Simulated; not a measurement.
## Stack of 1T-CrTe2 under 1T-PtSSe, shifted by two thirds of the diagonal in a perpendicular field

Wanted: the out-of-plane response of the stack of 1T-CrTe2 under 1T-PtSSe, shifted by two thirds of the diagonal. A positive field points along +c.

Method: plane-wave DFT, PBE-D4, built-in PAW.

### 1. The starting structure

The cell holds 6 atoms: 2 Te, 1 Cr, 1 Se, 1 Pt and 1 S. Its edges and angles: a = 3.675 Å, b = 3.675 Å, c = 47.978 Å, α = 90.0°, β = 90.0°, γ = 120.0°. Regions: layer 1: 1T-CrTe2, 3 atoms (2 Te and 1 Cr); layer 2: 1T-PtSSe, 3 atoms (1 Se, 1 Pt and 1 S). Vacuum lies along c.

### 2. Relaxation

The starting cell is a guess, so the in-plane lattice and the atoms are relaxed first, with the slab cut off from its images along the normal.

The input, input.yaml:

```yaml
crystal:
  lattice:
    - [3.675, 0.0, 0.0]
    - [-1.8375, 3.1826433589, 0.0]
    - [0.0, 0.0, 47.977784647]
  atoms:
    - { symbol: Te, position: [0.6666666667, 0.3333333333, 0.4116488526] }
    - { symbol: Cr, position: [0.0, 0.0, 0.4445325822], spin: 3.0 }
    - { symbol: Te, position: [0.3333333333, 0.6666666667, 0.4774163119] }
    - { symbol: Se, position: [0.3333333333, 0.6666666667, 0.5441138475] }
    - { symbol: Pt, position: [0.6666666667, 0.3333333333, 0.5697086195] }
    - { symbol: S, position: [0.0, 0.0, 0.5883511474] }
  periodic: [true, true, false]
magnetization:
  spin_polarized: true
kpoints:
  mp_grid: { grid: [12, 12, 1] }
hamiltonian:
  xc: pbe
  dispersion: d4
scf:
  occupations: { method: fermi_dirac, width: 0.05 }
  convergence: { dr2_threshold: 1.0e-09 }
relax:
  f_tol: 0.004
  max_steps: 90
  cell: {}
output:
  write_potential: true
  write_density: true
  volumetric_format: npy
```

Command:

```
$ dft run input.yaml --threads 4 --pin off --max-ram 12288MiB --backend cpu --events-out ev --progress --plain --runs-dir out
```

Numbers of over 12 decimals in the logs are rounded to 6 here.

What it wrote:

```text
Warning: relax.cell: scf.convergence.dr2_threshold = 1e-9 eV is looser than the 1.75732241242e-10 eV advised for a relaxation that steers and ends on the stress (1e-10 eV for each atom of the cell: 6, times the square of relax.cell.stress_2d_tol = 0.05 N/m over 18.5 Å (the atoms' height at the walk's start and 5 Å past either face), 2.706e-2 GPa, over a crystal's default 0.05). What an SCF threshold leaves in a stress goes as its square root, and in the free energy as the threshold itself, and one threshold admits the most on a small cell: [figures from the program's tests cut] Set scf.convergence.dr2_threshold to 1.75732241242e-10 eV or tighter. [rest of the remark cut]
Engine: dft, x86_64-unknown-linux-gnu
Pseudopotentials: kind: paw
Pseudopotential: Te, paw, valence charge 16, recommended cutoff 420 eV (normal), Te.paw
Pseudopotential: Cr, paw, valence charge 14, recommended cutoff 420 eV (normal), Cr.paw
Pseudopotential: Se, paw, valence charge 16, recommended cutoff 420 eV (normal), Se.paw
Pseudopotential: Pt, paw, valence charge 18, recommended cutoff 420 eV (normal), Pt.paw
Pseudopotential: S, paw, valence charge 6, recommended cutoff 420 eV (normal), S.paw
Functional definition: PBE
  parameter kappa = 0.804
  parameter beta = 0.066725
  exchange = pbe_x(kappa = kappa, mu = beta*pi^2/3)
  correlation = pbe_c(beta = beta)
Crystal: 6 atoms, lattice volume = 561.158 Å³
Basis set: ecut = 420 eV, 10937 PW (Γ), exchange–correlation on 50×50×648 points (8 copies of the dense FFT grid, shifted against one another)
Bands: 54, of which v1, the nominal top of the filled ones, is band 43 counted from 1 (42 counted from 0)
Symmetry: 6 space group operations
Space group: P3m1 (ITA 156), of the structure as read, at distance tolerance 8.2e-5 Å
Magnetic group: BNS 156.49 (UNI 1279), of the structure as read, at distance tolerance 8.2e-5 Å
k-points: 19 of 144 (time reversal used)
Non-local potential: Te, projectors of the file, l = 0: 2, l = 1: 2, l = 2: 2, l = 3: 2
Non-local potential: Cr, projectors of the file, l = 0: 3, l = 1: 2, l = 2: 3, l = 3: 1
Non-local potential: Se, projectors of the file, l = 0: 2, l = 1: 2, l = 2: 3, l = 3: 1
Non-local potential: Pt, projectors of the file, l = 0: 3, l = 1: 2, l = 2: 2, l = 3: 1
Non-local potential: S, projectors of the file, l = 0: 2, l = 1: 2, l = 2: 2
PAW form: soft (Blöchl's): semilocal exchange-correlation on the pseudo side does not see the compensation charge
PAW one-centre angular grid: Te, 590 points (default); XC on 64 Gauss nodes
PAW one-centre angular grid: Cr, 590 points (default); XC on 64 Gauss nodes
PAW one-centre angular grid: Se, 590 points (default); XC on 64 Gauss nodes
PAW one-centre angular grid: Pt, 590 points (default); XC on 64 Gauss nodes
PAW one-centre angular grid: S, 110 points (default); XC on 64 Gauss nodes
Initial density: superposition of atomic densities (neutral atoms: chi_scale 0, normalization atom)
Starting moments: Σ|m| = 3 μB on 1 of 6 sites
Initial wavefunctions: pseudopotential atomic-orbital guess
Functional: x = pbe(κ = 0.804, μ = 0.219515), c = pbe(β = 0.066725)
SCF iter   1: F=—  HF=-36237.160551 eV  |F-HF|=—  |Δ(HF+E_count)|=         —  Δρ=2.13e-2 (↑2.13e-2 ↓1.87e-2)  dr2=1.19e1  dr2_m=1.12e-1  M=2.370 μB ∫|m|=2.983 μB  β_m=0.30  ethr=3.10e-3  ⟨swp⟩=18.5  Hψ=14218  notcnv=0  defer=8
Mixer restart at iter 1: flushing history
preconditioner: auto → LDOS  [metal: Δε(μ)=0.011 eV  Ē_g=8.896 eV  σ=0.050 eV  W_gap=0.06  n_scr=60 (ndim 8)  ℏωp=9.9 eV  f_vac=0.743  D(μ)=3.92/eV (n_scr^D=16)]
spin=Collinear: LDOS preconditioning applied to the charge; magnetization (m = ρ↑ − ρ↓) channel mixes plain (no charge-response kernel on spin).
SCF iter   2: F=—  HF=-36235.734799 eV  |F-HF|=—  |Δ(HF+E_count)|=    1.43e0  Δρ=1.18e-2 (↑1.13e-2 ↓1.18e-2)  dr2=4.66e0  dr2_m=5.24e-2  M=2.457 μB ∫|m|=3.041 μB  β_m=0.47  ethr=3.10e-3  ⟨swp⟩=3.5  Hψ=4070  notcnv=0  defer=185
SCF iter   3: F=—  HF=-36235.152262 eV  |F-HF|=—  |Δ(HF+E_count)|=   5.83e-1  Δρ=3.50e-3 (↑3.50e-3 ↓3.36e-3)  dr2=7.42e-1  dr2_m=2.51e-2  M=2.541 μB ∫|m|=3.136 μB  β_m=0.65  ethr=3.10e-3  ⟨swp⟩=2.9  Hψ=3499  notcnv=0  defer=185
SCF iter   4: F=—  HF=-36235.109847 eV  |F-HF|=—  |Δ(HF+E_count)|=   4.24e-2  Δρ=1.05e-3 (↑8.33e-4 ↓1.05e-3)  dr2=1.09e-1  dr2_m=6.71e-4  M=2.525 μB ∫|m|=3.187 μB  β_m=0.68  ethr=8.62e-4  ⟨swp⟩=3.4  Hψ=3632  notcnv=0  defer=164
SCF iter   5: F=—  HF=-36235.105813 eV  |F-HF|=—  |Δ(HF+E_count)|=         —  Δρ=9.99e-4 (↑9.99e-4 ↓5.08e-4)  dr2=4.23e-2  dr2_m=1.21e-3  M=2.538 μB ∫|m|=3.246 μB  β_m=0.68  ethr=1.27e-4  ⟨swp⟩=3.0  Hψ=3529  notcnv=0  defer=164
SCF iter   6: F=—  HF=-36235.103095 eV  |F-HF|=—  |Δ(HF+E_count)|=   2.72e-3  Δρ=2.29e-4 (↑1.81e-4 ↓2.29e-4)  dr2=6.35e-3  dr2_m=3.15e-5  M=2.521 μB ∫|m|=3.245 μB  β_m=0.69  ethr=4.92e-5  ⟨swp⟩=2.3  Hψ=2930  notcnv=0  defer=164
SCF iter   7: F=—  HF=-36235.102806 eV  |F-HF|=—  |Δ(HF+E_count)|=   2.89e-4  Δρ=1.41e-4 (↑1.41e-4 ↓1.21e-4)  dr2=1.55e-3  dr2_m=5.79e-5  M=2.513 μB ∫|m|=3.244 μB  β_m=0.74  ethr=7.38e-6  ⟨swp⟩=2.0  Hψ=2826  notcnv=0  defer=164
SCF iter   8: F=—  HF=-36235.102804 eV  |F-HF|=—  |Δ(HF+E_count)|=   2.08e-6  Δρ=6.92e-5 (↑6.92e-5 ↓6.21e-5)  dr2=4.14e-4  dr2_m=4.36e-7  M=2.512 μB ∫|m|=3.247 μB  β_m=0.60  ethr=1.80e-6  ⟨swp⟩=3.0  Hψ=3378  notcnv=0  defer=164
SCF iter   9: F=—  HF=-36235.102748 eV  |F-HF|=—  |Δ(HF+E_count)|=   5.61e-5  Δρ=1.73e-5 (↑1.65e-5 ↓1.73e-5)  dr2=3.58e-5  dr2_m=9.15e-8  M=2.510 μB ∫|m|=3.246 μB  β_m=0.60  ethr=4.81e-7  ⟨swp⟩=3.3  Hψ=3511  notcnv=0  defer=163
SCF iter  10: F=—  HF=-36235.102747 eV  |F-HF|=—  |Δ(HF+E_count)|=   7.55e-7  Δρ=1.15e-5 (↑1.15e-5 ↓6.94e-6)  dr2=2.04e-6  dr2_m=2.18e-7  M=2.510 μB ∫|m|=3.246 μB  β_m=0.56  ethr=4.16e-8  ⟨swp⟩=3.2  Hψ=3702  notcnv=0  defer=163
SCF iter  11: F=—  HF=-36235.102747 eV  |F-HF|=—  |Δ(HF+E_count)|=   2.05e-7  Δρ=2.55e-6 (↑2.00e-6 ↓2.55e-6)  dr2=1.21e-7  dr2_m=7.96e-9  M=2.510 μB ∫|m|=3.246 μB  β_m=0.63  ethr=2.37e-9  ⟨swp⟩=3.2  Hψ=3707  notcnv=0  defer=163
SCF iter  12: F=—  HF=-36235.102748 eV  |F-HF|=—  |Δ(HF+E_count)|=   4.95e-7  Δρ=6.09e-7 (↑6.06e-7 ↓6.09e-7)  dr2=1.17e-8  dr2_m=6.91e-10  M=2.510 μB ∫|m|=3.246 μB  β_m=0.71  ethr=1.41e-10  ⟨swp⟩=3.5  Hψ=4219  notcnv=0  defer=163
SCF iter  13: F=—  HF=-36235.102748 eV  |F-HF|=—  |Δ(HF+E_count)|=   1.96e-8  Δρ=2.20e-7 (↑2.20e-7 ↓1.78e-7)  dr2=2.00e-9  dr2_m=5.19e-11  M=2.510 μB ∫|m|=3.246 μB  β_m=0.71  ethr=1.36e-11  ⟨swp⟩=3.5  Hψ=3736  notcnv=0  defer=163
[...]
eigensolver tolerance schedule: the retry pair's looser diagonalisation over-reported the residual by 2048.89 of it (diagonalisation noise at 1.72 of the residual, at the tolerance the schedule requests for it); recorded, not acted on — ethr = c·dr2/N_el stays at c = 1.0e-1
spin=Collinear: LDOS preconditioning applied to the charge; magnetization (m = ρ↑ − ρ↓) channel mixes plain (no charge-response kernel on spin).
SCF iter   2: F=—  HF=-36235.773228 eV  |F-HF|=—  |Δ(HF+E_count)|=   2.09e-4  Δρ=3.50e-6 (↑3.47e-6 ↓3.50e-6)  dr2=7.23e-8  dr2_m=3.58e-9  M=2.394 μB ∫|m|=3.265 μB  β_m=0.55  ethr=4.66e-10  ⟨swp⟩=4.8  Hψ=6310  notcnv=0
SCF iter   3: F=—  HF=-36235.773228 eV  |F-HF|=—  |Δ(HF+E_count)|=   6.47e-8  Δρ=1.50e-6 (↑1.48e-6 ↓1.50e-6)  dr2=2.20e-7  dr2_m=8.62e-10  M=2.394 μB ∫|m|=3.265 μB  β_m=0.55  ethr=8.40e-11  ⟨swp⟩=3.0  Hψ=4167  notcnv=0
SCF iter   4: F=—  HF=-36235.773228 eV  |F-HF|=—  |Δ(HF+E_count)|=   9.00e-9  Δρ=1.14e-6 (↑1.14e-6 ↓1.13e-6)  dr2=2.07e-7  dr2_m=4.45e-10  M=2.394 μB ∫|m|=3.265 μB  β_m=0.41  ethr=8.40e-11  ⟨swp⟩=2.9  Hψ=3433  notcnv=0
SCF iter   5: F=—  HF=-36235.773228 eV  |F-HF|=—  |Δ(HF+E_count)|=   5.29e-9  Δρ=4.95e-7 (↑4.89e-7 ↓4.95e-7)  dr2=3.02e-8  dr2_m=1.40e-10  M=2.394 μB ∫|m|=3.265 μB  β_m=0.49  ethr=8.40e-11  ⟨swp⟩=2.1  Hψ=2783  notcnv=0
SCF iter   6: F=—  HF=-36235.773228 eV  |F-HF|=—  |Δ(HF+E_count)|=   2.50e-9  Δρ=2.12e-7 (↑2.12e-7 ↓2.08e-7)  dr2=4.31e-9  dr2_m=4.96e-11  M=2.394 μB ∫|m|=3.265 μB  β_m=0.42  ethr=3.51e-11  ⟨swp⟩=2.0  Hψ=2768  notcnv=0
iter 7 met the thresholds in force, and the SCF goes on: an eigenvalue changes by 2.43 meV, over its tolerance of 1.08 meV (output.eigenvalues, Limitations)
SCF iter   7: F=-36235.773228 eV  HF=-36235.773228 eV  |F-HF|=1.02e-9  |Δ(HF+E_count)|=   1.72e-9  Δρ=7.74e-8 (↑7.74e-8 ↓6.02e-8)  dr2=2.05e-10  dr2_m=1.03e-11  M=2.394 μB ∫|m|=3.265 μB  β_m=0.40  ethr=1.16e-12  ⟨swp⟩=14.6  Hψ=15499  notcnv=0
iter 8 met the thresholds in force, and the SCF goes on: an eigenvalue changes by 0.06 meV, over its tolerance of 0.05 meV (output.eigenvalues, Limitations)
SCF iter   8: F=-36235.773228 eV  HF=-36235.773228 eV  |F-HF|=9.46e-11  |Δ(HF+E_count)|=   1.01e-9  Δρ=2.76e-8 (↑1.68e-8 ↓2.76e-8)  dr2=7.26e-12  dr2_m=1.01e-12  M=2.394 μB ∫|m|=3.265 μB  β_m=1.00  ethr=1.00e-12  ⟨swp⟩=8.5  Hψ=11359  notcnv=0
Mixer restart at iter 8: flushing history
iter 9 met the thresholds in force, and the SCF goes on: an eigenvalue changes by 0.07 meV, over its tolerance of 0.05 meV (output.eigenvalues, Limitations)
SCF iter   9: F=-36235.773228 eV  HF=-36235.773228 eV  |F-HF|=2.33e-10  |Δ(HF+E_count)|=  1.89e-10  Δρ=8.18e-8 (↑8.18e-8 ↓3.96e-8)  dr2=2.73e-10  dr2_m=3.05e-12  M=2.394 μB ∫|m|=3.265 μB  β_m=1.00  ethr=1.00e-12  ⟨swp⟩=7.8  Hψ=10373  notcnv=0  κ⁻¹=1.0e0(r=1)
SCF iter  10: F=-36235.773228 eV  HF=-36235.773228 eV  |F-HF|=6.69e-10  |Δ(HF+E_count)|=  2.18e-11  Δρ=5.47e-8 (↑5.47e-8 ↓2.10e-8)  dr2=7.78e-11  dr2_m=1.63e-12  M=2.394 μB ∫|m|=3.265 μB  ethr=1.00e-12  ⟨swp⟩=6.8  Hψ=10148  notcnv=0
SCF 10 converged in 10 iterations: F = -36235.773228 eV  dr2 = 7.78e-11
relax step  10: F+E_penalty+E_count = -36235.77322760 eV  Δ(F+E_penalty+E_count) = +7.597e-4 eV  max|allowed force component| = 6.770e-4 eV/Å  Δτ_max = 0.0000 Å  P = -0.002 N/m  Ω = 545.643 Å³  fix = [c, alpha, beta]  reactions: c -0.000 N/m  stress off target by 2.47e-3 N/m on what of the cell is left free  SCF on the basis re-selected at this cell (its energy is not comparable with the rows above)  (10 SCF iters)
basis re-selected at this cell: Δ(F+E_penalty+E_count) = +7.597e-4 eV, ΔP = -0.004 N/m vs the last step (what re-selecting the basis moved, of the pressure what is left beyond the Pulay correction that the steps carried, after the strain that the cell walked since its last selection, with what the two solves' SCF thresholds leave and, on support functions, any second-order correction that the steps lacked; it is no m [...]
WARN: The output density's exchange-correlation potential varies sharply where the density is thin. Do not read a vacuum level from v_tot or v_xc, or from such a field of the output density. On a cell that repeats whose density bears no net charge and no dipole along the vacuum's axis use v_es (v_loc + v_h of the components); under efield.dipole_correction with no amplitude use v_es + v_field, which holds any externa [...]
SCF converged after 10 iterations
an eigenvalue changed by more than its tolerance at an iteration that met the thresholds in force, so the SCF went on 3 times, its first undamped step at iteration 8: the last check found none over its tolerance
Magnetization: 2.3938 μB (44.1969 up, 41.8031 down)
Absolute magnetization: 3.2691 μB (∫|ρ↑−ρ↓|, with the PAW one-centre terms)
Spin contamination: 0.2379 ħ² per cell (⟨S²⟩ above its minimum at these occupations)
Per-site moments (μB) at R_I (Å): [(-0.131266, 1.106191), (2.596120, 1.103051), (-0.125144, 1.103051), (-0.00155143, 1.027100), (-0.000176842, 0.998223), (-0.00132372, 0.998223)]
Free energy (F): -36235.773228 eV
Harris-Foulkes:  -36235.773228 eV  (|F-HF|=6.69e-10)
Internal energy: -36235.757895 eV  (E = F + TS)
E sigma→0 (E₀):  -36235.765561 eV
Entropy (-TS):   -0.015332 eV (-2.555 meV/atom)
Fermi energy:    -5.401885 eV
--- Per-component energies (eV) ---
  E_band       = -2777.538119
  E_kinetic    = 1566.013178
  E_local      = -483596.014956  (includes V_loc(G=0)·N_el)
  E_nonlocal   = -905.425508
  E_hartree    = 241055.290421
  E_xc         = -850.383006
  E_vxc        = -873.505276  (∫ρ·V_xc dr)
  E_paw        = -22488.719981  (= ΣΔE_a)
  E_vpaw       = -1079.184136  (= ΣTr[D̂ρ^β])
  E_aug_tail   = -0.000378  (compensation charges beyond the density's cutoff)
  E_ewald      = 228985.927941
  E_disp       = -2.445606  (pairwise vdW)
  E_smearing   = -0.015332  (= −TS)
  E_closure    = 0.000000  (closes the sum)
  Σ components = -36235.773228   (vs F -36235.773228, Δ=0.00e0)
--- Forces (eV/Å), atoms counted from 1 ---
  atom   1  Te     0.00000000    -0.00000000    -0.00043955
  atom   2  Cr    -0.00000000     0.00000000    -0.00003240
  atom   3  Te     0.00000000     0.00000000     0.00067703
  atom   4  Se     0.00000000    -0.00000000    -0.00039323
  atom   5  Pt     0.00000000     0.00000000    -0.00019546
  atom   6  S      0.00000000     0.00000000     0.00038370
  max |Σ_I F_I| component: 9.04e-8 eV/Å
--- 2D stress c σ (N/m, compression-positive) ---
       -0.002470      -0.000000       0.000000
       -0.000000      -0.002470       0.000000
        0.000000       0.000000      -0.000000
  P = ½ c Tr σ = -0.0025 N/m
--- Band table (eV; the first three rows and the last of 38) ---
  k-point 0 ↑: bands = [... 39 lower, -6.4641, -6.1089, -6.1089, -6.0627, -3.6598, -3.6598, -2.8982, -2.8982, ... 7 higher]
  k-point 1 ↑: bands = [... 39 lower, -6.4023, -6.0867, -6.0511, -5.9167, -4.1489, -3.7632, -3.3676, -3.0159, ... 7 higher]
  k-point 2 ↑: bands = [... 39 lower, -6.4200, -6.1139, -5.9980, -5.7742, -4.9514, -4.1570, -4.0745, -3.6020, ... 7 higher]
  k-point 18 ↓: bands = [... 39 lower, -7.0749, -6.7296, -6.7181, -4.3261, -3.8147, -3.3785, -3.2960, -3.2762, ... 7 higher]
  the weakly bound empty levels are not read free of the cell's end (no_gap_told)
--- Relaxed structure (9 steps of the walk, 9 accepted, 1 SCFs on fresh bases) ---
  F+E_penalty+E_count = -36235.77322760 eV   max|allowed force component| = 6.770e-4 eV/Å   (the final SCF, on the basis selected at the relaxed cell)
  cell:  # Å, volume = 545.6434 Å³
    - [3.623840, 0.0, 0]
    - [-1.811920, 3.138338, 0]
    - [0, 0, 47.977784647]
  atoms:
    - { symbol: Te, position: [0.666667, 0.333333, 0.401288] }
    - { symbol: Cr, position: [0, 0, 0.436252] }
    - { symbol: Te, position: [0.333333, 0.666667, 0.470961] }
    - { symbol: Se, position: [0.333333, 0.666667, 0.548550] }
    - { symbol: Pt, position: [0.666667, 0.333333, 0.576687] }
    - { symbol: S, position: [0, 0, 0.602033] }
```

Run time: 3.6 min. Hardware: 4 threads of Intel Xeon Gold 6455B (Sapphire Rapids), shared host; peak memory 1.7 GiB; 14 min of CPU time.

Relaxation path:

```tsv
step	energy less that of the first step (eV)	largest force component (eV/Å)	volume (Å³)
1	0.0000	3.2609	561.16
2	-0.5087	0.5985	566.12
3	-0.5975	0.2907	567.24
4	-0.6359	0.2217	564.05
5	-0.6604	0.3337	554.16
6	-0.6688	0.1242	549.43
7	-0.6707	0.0915	545.26
8	-0.6712	0.0063	545.72
9	-0.6712	0.0006	545.64
10*	-0.6705	0.0007	545.64
```

Relaxation steps marked * repeat the geometry before them on a plane-wave basis chosen anew for their cell, so energy and pressure can jump there.

The run keeps the 6 symmetry operations that it works with, so distortions that break them were not tested.

```tsv
cell as run	before	after	change
a (Å)	3.675	3.624	-1.4 %
b (Å)	3.675	3.624	-1.4 %
```

The atoms that moved most (Å, along periodic axes as changes of fractional coordinates times the final cell, across vacuum about the mean position):

```tsv
atom	dx	dy	dz	length
S6	0.000	0.000	0.656	0.656
Te1	0.000	0.000	-0.497	0.497
Cr2	0.000	0.000	-0.397	0.397
Pt5	0.000	0.000	0.335	0.335
Te3	0.000	0.000	-0.310	0.310
Se4	0.000	0.000	0.213	0.213
```

Final coordinates:

```xyz
6
Lattice="3.6238 0.0000 0.0000 -1.8119 3.1383 0.0000 0.0000 0.0000 47.9778" Properties=species:S:1:pos:R:3
Te    1.8119    1.0461   19.2529
Cr    0.0000    0.0000   20.9304
Te    0.0000    2.0922   22.5957
Se    0.0000    2.0922   26.3182
Pt    1.8119    1.0461   27.6682
S     0.0000    0.0000   28.8842
```

Numbers from this step:

- energy at zero smearing: -36235.7656 eV
- total moment: 2.394 μB
- site moments: -0.1313, 2.596, -0.1251, -0.001551, -1.77e-4, -0.001324 μB

Site moment by atom:

```tsv
atom	site moment (μB)
Te1	-0.13
Cr2	2.60
Te3	-0.13
Se4	0.00
Pt5	0.00
S6	0.00
```

The lattice constant a goes from 3.675 to 3.624 Å.

(Part 1 of 4 ends here.)

[Logs are printed without paths, hosts, clocks, repeated set-up lines and the standing remarks that a program may print on its own settings, such as how far it seeks lower states.]

[Hosts, paths, dates, database ids (printed as entryN), source tags and the programs' standing remarks are cut or masked in the printed files.]

[Maps of the electrostatic potential energy from the program leave out the sawtooth potential of an applied field or a dipole correction, so their vacuum need not be flat; planar profiles and work functions include it.]
